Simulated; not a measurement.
# Simulated STM of bismuthene, 3 layers, AB

Wanted: filled- and empty-state images of bismuthene, 3 layers, AB.

Program: an electronic-structure code. Level of theory: plane-wave DFT, LDA, built-in PAW, in the first sound run; inputs show where later runs differ. Results are calculated unless marked as measured.

**1. The structure**

The cell holds 6 atoms: 6 Bi. Its edges and angles: a = 4.340 Å, b = 4.340 Å, c = 53.420 Å, α = 90.0°, β = 90.0°, γ = 120.0°. Vacuum lies along c.

Coordinates:

```cif
data_structure
_symmetry_space_group_name_H-M 'P 1'
_symmetry_Int_Tables_number 1
_cell_length_a 4.3400
_cell_length_b 4.3400
_cell_length_c 53.4200
_cell_angle_alpha 90.000
_cell_angle_beta 90.000
_cell_angle_gamma 120.000
_cell_volume 871.39
loop_
_atom_site_label
_atom_site_type_symbol
_atom_site_fract_x
_atom_site_fract_y
_atom_site_fract_z
_atom_site_occupancy
Bi1 Bi 0.66667 0.33333 0.39498 1
Bi2 Bi 0.33333 0.66667 0.42756 1
Bi3 Bi 0.00000 0.00000 0.48371 1
Bi4 Bi 0.66667 0.33333 0.51629 1
Bi5 Bi 0.66667 0.33333 0.57244 1
Bi6 Bi 0.33333 0.66667 0.60502 1
```

**2. Relaxing the slab**

The starting cell is a guess, so the in-plane lattice and the atoms are relaxed first, with the slab cut off from its images along the normal.

The input, input.yaml:

```yaml
crystal:
  lattice:
    - [4.34, 0.0, 0.0]
    - [-2.17, 3.7585502524, 0.0]
    - [0.0, 0.0, 53.4199999972]
  atoms:
    - { symbol: Bi, position: [0.6666666667, 0.3333333333, 0.3949831524] }
    - { symbol: Bi, position: [0.3333333333, 0.6666666667, 0.4275552228] }
    - { symbol: Bi, position: [0.0, 0.0, 0.4837139648] }
    - { symbol: Bi, position: [0.6666666667, 0.3333333333, 0.5162860352] }
    - { symbol: Bi, position: [0.6666666667, 0.3333333333, 0.5724447772] }
    - { symbol: Bi, position: [0.3333333333, 0.6666666667, 0.6050168476] }
  periodic: [true, true, false]
kpoints:
  mp_grid: { grid: [7, 7, 1] }
hamiltonian:
  xc: lda
scf:
  occupations: { method: fermi_dirac, width: 0.05 }
  convergence: { dr2_threshold: 1.0e-09 }
relax:
  f_tol: 0.015
  max_steps: 90
  cell: {}
output:
  write_potential: true
  write_density: true
  volumetric_format: npy
```

Command:

```
> dft run input.yaml --threads 2 --pin off --max-ram 3072MiB --backend cpu --events-out ev --progress --plain --runs-dir out
```

Numbers of over 12 decimals in the logs are rounded to 6 here.

The program printed:

```text
Warning: relax.cell: scf.convergence.dr2_threshold = 1e-9 eV is looser than the 1.33247936249e-10 eV advised for a relaxation that steers and ends on the stress (1e-10 eV for each atom of the cell: 6, times the square of relax.cell.stress_2d_tol = 0.05 N/m over 21.2 Å (the atoms' height at the walk's start and 5 Å past either face), 2.356e-2 GPa, over a crystal's default 0.05). What an SCF threshold leaves in a stress goes as its square root, and in the free energy as the threshold itself, and one threshold admits the most on a small cell: [figures from the program's tests cut] Set scf.convergence.dr2_threshold to 1.33247936249e-10 eV or tighter. [rest of the remark cut]
Engine: dft, x86_64-unknown-linux-gnu
Pseudopotentials: kind: paw
Pseudopotential: Bi, paw, valence charge 15, recommended cutoff 420 eV (normal), Bi.paw
Functional definition: SPW92
  exchange = slater_x
  correlation = pw_c
Crystal: 6 atoms, lattice volume = 871.393 Å³
Basis set: ecut = 420 eV, 17165 PW (Γ)
Bands: 54, of which v1, the nominal top of the filled ones, is band 45 counted from 1 (44 counted from 0)
Symmetry: 6 space group operations
Space group: P3m1 (ITA 156), of the structure as read, at distance tolerance 9.6e-5 Å
k-points: 8 of 49 (time reversal used)
Non-local potential: Bi, projectors of the file, l = 0: 2, l = 1: 2, l = 2: 2, l = 3: 2
PAW form: soft (Blöchl's): semilocal exchange-correlation on the pseudo side does not see the compensation charge
PAW frozen core: Bi, regenerated for the run's functional, and the local potential with it (the file was generated under x = pbe(κ = 0.804, μ = 0.219515), c = pbe(β = 0.066725))
PAW one-centre angular grid: Bi, 590 points (default); XC on 64 Gauss nodes
Initial density: superposition of atomic densities (neutral atoms: chi_scale 0, normalization atom), corrected by the library's trained network
Initial wavefunctions: pseudopotential atomic-orbital guess
Functional: x = slater, c = lda
SCF iter   1: F=—  HF=-72513.788207 eV  |F-HF|=—  |Δ(HF+E_count)|=         —  Δρ=1.75e-3  dr2=2.26e-1  ethr=1.77e-3  ⟨swp⟩=18.5  Hψ=2885  notcnv=0  defer=1
preconditioner: auto → LDOS  [insulator: Δε(μ)=0.119 eV  Ē_g=7.695 eV  σ=0.050 eV  W_gap=0.51  n_scr=120 (ndim 8)  ℏωp=6.9 eV  f_vac=0.712  D(μ)=2.48/eV (n_scr^D=12)  ε∞_Penn≈1.8  β→1.0]
SCF iter   2: F=—  HF=-72513.784530 eV  |F-HF|=—  |Δ(HF+E_count)|=   3.68e-3  Δρ=1.34e-3  dr2=8.62e-2  ethr=2.51e-4  ⟨swp⟩=4.8  Hψ=1040  notcnv=0  defer=13
SCF iter   3: F=—  HF=-72513.773606 eV  |F-HF|=—  |Δ(HF+E_count)|=   1.09e-2  Δρ=3.81e-4  dr2=1.57e-2  ethr=9.57e-5  ⟨swp⟩=3.9  Hψ=938  notcnv=0  defer=13
SCF iter   4: F=—  HF=-72513.772441 eV  |F-HF|=—  |Δ(HF+E_count)|=   1.16e-3  Δρ=1.03e-4  dr2=1.02e-3  ethr=1.74e-5  ⟨swp⟩=2.0  Hψ=516  notcnv=0  defer=13
SCF iter   5: F=—  HF=-72513.772300 eV  |F-HF|=—  |Δ(HF+E_count)|=   1.41e-4  Δρ=2.65e-5  dr2=8.61e-5  ethr=1.14e-6  ⟨swp⟩=2.0  Hψ=799  notcnv=0  defer=13
SCF iter   6: F=—  HF=-72513.772318 eV  |F-HF|=—  |Δ(HF+E_count)|=   1.83e-5  Δρ=8.98e-6  dr2=5.67e-6  ethr=9.56e-8  ⟨swp⟩=2.5  Hψ=469  notcnv=0  defer=13
SCF iter   7: F=—  HF=-72513.772553 eV  |F-HF|=—  |Δ(HF+E_count)|=   2.35e-4  Δρ=4.03e-6  dr2=1.75e-6  ethr=6.29e-9  ⟨swp⟩=3.1  Hψ=781  notcnv=0  defer=13
SCF iter   8: F=—  HF=-72513.772553 eV  |F-HF|=—  |Δ(HF+E_count)|=   1.92e-8  Δρ=2.15e-6  dr2=1.65e-7  ethr=1.94e-9  ⟨swp⟩=3.0  Hψ=747  notcnv=0  defer=13
SCF iter   9: F=—  HF=-72513.772553 eV  |F-HF|=—  |Δ(HF+E_count)|=   3.77e-9  Δρ=6.52e-7  dr2=3.65e-8  ethr=1.84e-10  ⟨swp⟩=2.8  Hψ=830  notcnv=0  defer=13
SCF iter  10: F=—  HF=-72513.772553 eV  |F-HF|=—  |Δ(HF+E_count)|=  2.04e-10  Δρ=2.42e-7  dr2=2.23e-9  ethr=4.05e-11  ⟨swp⟩=2.5  Hψ=662  notcnv=0  defer=13
SCF iter  11: F=-72513.772553 eV  HF=-72513.772553 eV  |F-HF|=3.93e-10  |Δ(HF+E_count)|=  4.66e-10  Δρ=8.22e-8  dr2=2.97e-10  ethr=1.11e-12  ⟨swp⟩=11.6  Hψ=3316  notcnv=0
SCF 1 converged in 11 iterations: F = -72513.772553 eV  dr2 = 2.97e-10
  greatest PAW one-centre occupation: 0.988 electrons in one spin orbital (limit 2), on the Bi atom at site 2 (counted from 0), in its partial waves of l = 2
relax step   1: F+E_penalty+E_count = -72513.77255323 eV  Δ(F+E_penalty+E_count) = +0.000e0 eV  max|allowed force component| = 1.425e0 eV/Å  Δτ_max = 0.0000 Å  P = -1.993 N/m  Ω = 871.393 Å³  fix = [c, alpha, beta]  reactions: c +0.000 N/m  (11 SCF iters, accepted)
Crystal: 6 atoms, lattice volume = 868.684 Å³
Basis set: ecut = 420 eV, 17033 PW (Γ)
Initial density: handed on by an earlier stage of this run
Initial wavefunctions: those handed on with the density
iter 1 solved again at ethr=9.05e-5 eV; its pass at ethr=3.10e-3 eV (dr2=8.14e-2 eV) is discarded
SCF iter   1: F=—  HF=-72514.031169 eV  |F-HF|=—  |Δ(HF+E_count)|=         —  Δρ=2.43e-3  dr2=8.14e-2  ethr=9.05e-5  ⟨swp⟩=3.0  Hψ=2582  notcnv=0
preconditioner: auto → LDOS  [metal: Δε(μ)=0.050 eV  Ē_g=7.722 eV  σ=0.050 eV  W_gap=0.24  n_scr=120 (ndim 8)  ℏωp=6.8 eV  f_vac=0.715  D(μ)=2.44/eV (n_scr^D=12)  β→1.0]
SCF iter   2: F=—  HF=-72514.022077 eV  |F-HF|=—  |Δ(HF+E_count)|=   9.09e-3  Δρ=1.25e-3  dr2=3.80e-2  ethr=9.04e-5  ⟨swp⟩=3.2  Hψ=943  notcnv=0
SCF iter   3: F=—  HF=-72514.015080 eV  |F-HF|=—  |Δ(HF+E_count)|=   7.00e-3  Δρ=3.56e-4  dr2=4.16e-3  ethr=4.22e-5  ⟨swp⟩=3.0  Hψ=946  notcnv=0
SCF iter   4: F=—  HF=-72514.014383 eV  |F-HF|=—  |Δ(HF+E_count)|=   6.97e-4  Δρ=9.04e-5  dr2=7.06e-4  ethr=4.62e-6  ⟨swp⟩=2.9  Hψ=925  notcnv=0
SCF iter   5: F=—  HF=-72514.014364 eV  |F-HF|=—  |Δ(HF+E_count)|=   1.96e-5  Δρ=3.71e-5  dr2=1.98e-4  ethr=7.85e-7  ⟨swp⟩=2.1  Hψ=677  notcnv=0
SCF iter   6: F=—  HF=-72514.014346 eV  |F-HF|=—  |Δ(HF+E_count)|=   1.75e-5  Δρ=1.30e-5  dr2=1.23e-5  ethr=2.20e-7  ⟨swp⟩=1.6  Hψ=499  notcnv=0
SCF iter   7: F=—  HF=-72514.014350 eV  |F-HF|=—  |Δ(HF+E_count)|=   4.24e-6  Δρ=4.55e-6  dr2=1.20e-6  ethr=1.36e-8  ⟨swp⟩=2.5  Hψ=828  notcnv=0
SCF iter   8: F=—  HF=-72514.014578 eV  |F-HF|=—  |Δ(HF+E_count)|=   2.28e-4  Δρ=1.83e-6  dr2=7.23e-8  ethr=1.34e-9  ⟨swp⟩=3.4  Hψ=762  notcnv=0
SCF iter   9: F=—  HF=-72514.014578 eV  |F-HF|=—  |Δ(HF+E_count)|=   1.82e-9  Δρ=4.90e-7  dr2=1.63e-8  ethr=8.04e-11  ⟨swp⟩=3.0  Hψ=850  notcnv=0
SCF iter  10: F=—  HF=-72514.014578 eV  |F-HF|=—  |Δ(HF+E_count)|=  2.62e-10  Δρ=1.92e-7  dr2=1.49e-9  ethr=1.81e-11  ⟨swp⟩=2.1  Hψ=716  notcnv=0
SCF iter  11: F=-72514.014578 eV  HF=-72514.014578 eV  |F-HF|=1.89e-10  |Δ(HF+E_count)|=  7.28e-11  Δρ=4.96e-8  dr2=1.93e-10  ethr=1.11e-12  ⟨swp⟩=11.1  Hψ=3127  notcnv=0
SCF 2 converged in 11 iterations: F = -72514.014578 eV  dr2 = 1.93e-10
[...]
SCF iter   7: F=—  HF=-72514.134480 eV  |F-HF|=—  |Δ(HF+E_count)|=   7.74e-8  Δρ=6.11e-6  dr2=4.01e-7  ethr=1.11e-8  ⟨swp⟩=2.9  Hψ=801  notcnv=0
SCF iter   8: F=—  HF=-72514.134726 eV  |F-HF|=—  |Δ(HF+E_count)|=   2.46e-4  Δρ=1.94e-6  dr2=1.58e-7  ethr=4.46e-10  ⟨swp⟩=3.0  Hψ=861  notcnv=0
SCF iter   9: F=—  HF=-72514.134726 eV  |F-HF|=—  |Δ(HF+E_count)|=   3.46e-8  Δρ=5.00e-7  dr2=7.34e-9  ethr=1.75e-10  ⟨swp⟩=2.9  Hψ=850  notcnv=0
SCF iter  10: F=-72514.134726 eV  HF=-72514.134726 eV  |F-HF|=5.38e-10  |Δ(HF+E_count)|=   3.17e-9  Δρ=1.43e-7  dr2=2.27e-10  ethr=1.11e-12  ⟨swp⟩=12.5  Hψ=3508  notcnv=0
SCF 3 converged in 10 iterations: F = -72514.134726 eV  dr2 = 2.27e-10
relax step   3: F+E_penalty+E_count = -72514.13472611 eV  Δ(F+E_penalty+E_count) = -1.201e-1 eV  max|allowed force component| = 1.322e-1 eV/Å  Δτ_max = 0.1927 Å  P = +0.311 N/m  Ω = 862.462 Å³  energy of the carried Pulay correction = +3.046e-4 eV  fix = [c, alpha, beta]  reactions: c +0.000 N/m  (10 SCF iters, accepted)
[...]
relax step   4: F+E_penalty+E_count = -72514.14113141 eV  Δ(F+E_penalty+E_count) = -6.405e-3 eV  max|allowed force component| = 1.369e-1 eV/Å  Δτ_max = 0.1392 Å  P = +0.568 N/m  Ω = 867.578 Å³  energy of the carried Pulay correction = +1.297e-4 eV  fix = [c, alpha, beta]  reactions: c +0.000 N/m  (10 SCF iters, accepted)
[...]
relax step   5: F+E_penalty+E_count = -72514.14938378 eV  Δ(F+E_penalty+E_count) = -8.252e-3 eV  max|allowed force component| = 2.155e-2 eV/Å  Δτ_max = 0.0622 Å  P = +0.065 N/m  Ω = 873.023 Å³  energy of the carried Pulay correction = -5.525e-5 eV  fix = [c, alpha, beta]  reactions: c +0.000 N/m  (9 SCF iters, accepted)
[...]
relax step   6: F+E_penalty+E_count = -72514.14966974 eV  Δ(F+E_penalty+E_count) = -2.860e-4 eV  max|allowed force component| = 1.440e-3 eV/Å  Δτ_max = 0.0169 Å  P = -0.001 N/m  Ω = 875.705 Å³  energy of the carried Pulay correction = -1.459e-4 eV  fix = [c, alpha, beta]  reactions: c +0.000 N/m  (8 SCF iters, accepted)
Initial wavefunctions: pseudopotential atomic-orbital guess (no wavefunctions were taken with the density)
iter 1 solved again at ethr=5.28e-7 eV; its pass at ethr=3.10e-3 eV (dr2=4.75e-4 eV) is discarded
SCF iter   1: F=—  HF=-72514.148856 eV  |F-HF|=—  |Δ(HF+E_count)|=         —  Δρ=2.28e-5  dr2=1.30e-7  ethr=5.28e-7  ⟨swp⟩=5.6  Hψ=4400  notcnv=0
eigensolver tolerance schedule: the retry pair's looser diagonalisation over-reported the residual by 3643.75 of it (diagonalisation noise at 1.64 of the residual, at the tolerance the schedule requests for it); recorded, not acted on — ethr = c·dr2/N_el stays at c = 1.0e-1
preconditioner: auto → LDOS  [insulator: Δε(μ)=0.309 eV  Ē_g=7.877 eV  σ=0.050 eV  W_gap=0.83  n_scr=120 (ndim 8)  ℏωp=6.8 eV  f_vac=0.720  D(μ)=0.82/eV (n_scr^D=6)  ε∞_Penn≈1.8  β→1.0]
SCF iter   2: F=—  HF=-72514.149818 eV  |F-HF|=—  |Δ(HF+E_count)|=   9.62e-4  Δρ=2.10e-6  dr2=1.20e-7  ethr=1.45e-10  ⟨swp⟩=5.6  Hψ=1663  notcnv=0
SCF iter   3: F=—  HF=-72514.149807 eV  |F-HF|=—  |Δ(HF+E_count)|=   1.14e-5  Δρ=1.45e-6  dr2=1.21e-7  ethr=1.33e-10  ⟨swp⟩=2.6  Hψ=832  notcnv=0
SCF iter   4: F=—  HF=-72514.149818 eV  |F-HF|=—  |Δ(HF+E_count)|=   1.11e-5  Δρ=5.27e-7  dr2=7.52e-9  ethr=1.33e-10  ⟨swp⟩=2.6  Hψ=512  notcnv=0
SCF iter   5: F=—  HF=-72514.149818 eV  |F-HF|=—  |Δ(HF+E_count)|=   2.85e-7  Δρ=1.89e-7  dr2=1.18e-9  ethr=8.36e-12  ⟨swp⟩=3.8  Hψ=950  notcnv=0
SCF iter   6: F=-72514.149818 eV  HF=-72514.149818 eV  |F-HF|=1.57e-8  |Δ(HF+E_count)|=   2.26e-8  Δρ=4.61e-8  dr2=8.21e-11  ethr=1.11e-12  ⟨swp⟩=16.1  Hψ=3632  notcnv=0
SCF 7 converged in 6 iterations: F = -72514.149818 eV  dr2 = 8.21e-11
relax step   7: F+E_penalty+E_count = -72514.14981814 eV  Δ(F+E_penalty+E_count) = -1.484e-4 eV  max|allowed force component| = 1.438e-3 eV/Å  Δτ_max = 0.0000 Å  P = -0.001 N/m  Ω = 875.705 Å³  fix = [c, alpha, beta]  reactions: c +0.000 N/m  stress off target by 1.21e-3 N/m on what of the cell is left free  SCF on the basis re-selected at this cell (its energy is not comparable with the rows above)  (6 SCF iters)
basis re-selected at this cell: Δ(F+E_penalty+E_count) = -1.484e-4 eV, ΔP = +0.000 N/m vs the last step (what re-selecting the basis moved, of the pressure what is left beyond the Pulay correction that the steps carried, after the strain that the cell walked since its last selection, with what the two solves' SCF thresholds leave and, on support functions, any second-order correction that the steps lacked; it is no m [...]
WARN: The output density's exchange-correlation potential varies sharply where the density is thin. Do not read a vacuum level from v_tot or v_xc, or from such a field of the output density. On a cell that repeats whose density bears no net charge and no dipole along the vacuum's axis use v_es (v_loc + v_h of the components); under efield.dipole_correction with no amplitude use v_es + v_field, which holds any externa [...]
SCF converged after 6 iterations
Free energy (F): -72514.149818 eV
Harris-Foulkes:  -72514.149818 eV  (|F-HF|=1.57e-8)
Internal energy: -72514.142243 eV  (E = F + TS)
E sigma→0 (E₀):  -72514.146031 eV
Entropy (-TS):   -0.007575 eV (-1.262 meV/atom)
Fermi energy:    -4.216645 eV
--- Per-component energies (eV) ---
  E_band       = -1906.063484
  E_kinetic    = 1823.001941
  E_local      = -407445.866991  (includes V_loc(G=0)·N_el)
  E_nonlocal   = 3378.688041
  E_hartree    = 201469.610746
  E_xc         = -902.098842
  E_vxc        = -866.826769  (∫ρ·V_xc dr)
  E_paw        = -62117.351365  (= ΣΔE_a)
  E_vpaw       = -1734.276243  (= ΣTr[D̂ρ^β])
  E_aug_tail   = -0.003141  (compensation charges beyond the density's cutoff)
  E_ewald      = 191279.906677
  E_core_change = -0.029309  (= ΣΔE_core)
  E_smearing   = -0.007575  (= −TS)
  E_closure    = 0.000000  (closes the sum)
  Σ components = -72514.149818   (vs F -72514.149818, Δ=0.00e0)
--- Forces (eV/Å), atoms counted from 1 ---
  atom   1  Bi     0.00000000    -0.00000000     0.00036550
  atom   2  Bi     0.00000000     0.00000000     0.00093712
  atom   3  Bi     0.00000000    -0.00000000    -0.00158643
  atom   4  Bi    -0.00000000     0.00000000    -0.00180714
  atom   5  Bi     0.00000000     0.00000000    -0.00004460
  atom   6  Bi     0.00000000     0.00000000    -0.00086977
  max |Σ_I F_I| component: 3.01e-3 eV/Å
--- 2D stress c σ (N/m, compression-positive) ---
       -0.001213       0.000000       0.000000
        0.000000      -0.001213       0.000000
        0.000000       0.000000       0.000000
  P = ½ c Tr σ = -0.0012 N/m
--- Band table (eV; the first three rows and the last of 8) ---
  k-point 0: bands = [... 41 lower, -4.7794, -4.6062, -4.6062, -4.5244, -4.4194, -3.0393, -2.6395, -2.6395, ... 5 higher]
  k-point 1: bands = [... 41 lower, -5.1491, -4.8645, -4.7895, -4.2984, -3.5411, -3.1404, -2.5007, -2.3551, ... 5 higher]
  k-point 2: bands = [... 41 lower, -5.7573, -5.6551, -5.3952, -4.8264, -3.9890, -3.4101, -2.3275, -2.1597, ... 5 higher]
  k-point 7: bands = [... 41 lower, -6.6134, -6.3217, -5.9837, -5.6015, -3.2867, -3.0387, -2.6299, -2.4594, ... 5 higher]
  the weakly bound empty levels are not read free of the cell's end (no_gap_told)
--- Relaxed structure (6 steps of the walk, 6 accepted, 1 SCFs on fresh bases) ---
  F+E_penalty+E_count = -72514.14981814 eV   max|allowed force component| = 1.438e-3 eV/Å   (the final SCF, on the basis selected at the relaxed cell)
  cell:  # Å, volume = 875.7049 Å³
    - [4.350725, 0.0, 0.0]
    - [-2.175363, 3.767838, 0.0]
    - [0.0, 0.0, 53.4199999972]
  atoms:
    - { symbol: Bi, position: [0.666667, 0.333333, 0.402023] }
    - { symbol: Bi, position: [0.333333, 0.666667, 0.432827] }
    - { symbol: Bi, position: [-2.467162276908891e-17, -1.850371707681668e-17, 0.477700] }
    - { symbol: Bi, position: [0.666667, 0.333333, 0.508615] }
    - { symbol: Bi, position: [0.666667, 0.333333, 0.573984] }
    - { symbol: Bi, position: [0.333333, 0.666667, 0.604851] }
```

It took 2.7 min on 2 threads of AMD EPYC 7R43, shared host; peak memory 1.1 GiB.

Relaxation path:

```
step  energy less that of the first step (eV)  largest force component (eV/Å)  volume (Å³)
   1                                   0.0000                          1.4247       871.39
   2                                  -0.2420                          0.5288       868.68
   3                                  -0.3622                          0.1322       862.46
   4                                  -0.3686                          0.1369       867.58
   5                                  -0.3768                          0.0216       873.02
   6                                  -0.3771                          0.0014       875.70
  7*                                  -0.3773                          0.0014       875.70
```

Relaxation steps marked * repeat the geometry before them on a plane-wave basis chosen anew for their cell, so energy and pressure can jump there.

Forces are held to the 6 operations that the run works with; a distortion that breaks them can't arise in this run.

```
cell as run  before  after  change
      a (Å)   4.340  4.351  +0.2 %
      b (Å)   4.340  4.351  +0.2 %
```

The atoms that moved most (Å, along periodic axes as changes of fractional coordinates times the final cell, across vacuum about the mean position):

```
atom     dx     dy      dz  length
 Bi4  0.000  0.000  -0.410   0.410
 Bi1  0.000  0.000   0.376   0.376
 Bi3  0.000  0.000  -0.321   0.321
 Bi2  0.000  0.000   0.282   0.282
 Bi5  0.000  0.000   0.082   0.082
 Bi6  0.000  0.000  -0.009   0.009
```

The relaxed structure:

```xyz
6
Lattice="4.3507 0.0000 0.0000 -2.1754 3.7678 0.0000 0.0000 0.0000 53.4200" Properties=species:S:1:pos:R:3
Bi    2.1754    1.2559   21.4761
Bi    0.0000    2.5119   23.1216
Bi    0.0000    0.0000   25.5187
Bi    2.1754    1.2559   27.1702
Bi    2.1754    1.2559   30.6622
Bi    0.0000    2.5119   32.3111
```

This step gave:

```yaml
energy_at_zero_smearing: -72514.1460 eV
```

The lattice constant a goes from 4.340 to 4.351 Å.

(Continued in part 2 of 3.)

[Logs are printed without paths, hosts, clocks, repeated set-up lines and the standing remarks that a program may print on its own settings, such as how far it seeks lower states.]

[Hosts, paths, dates, database ids (printed as entryN), source tags and the programs' standing remarks are cut or masked in the printed files.]
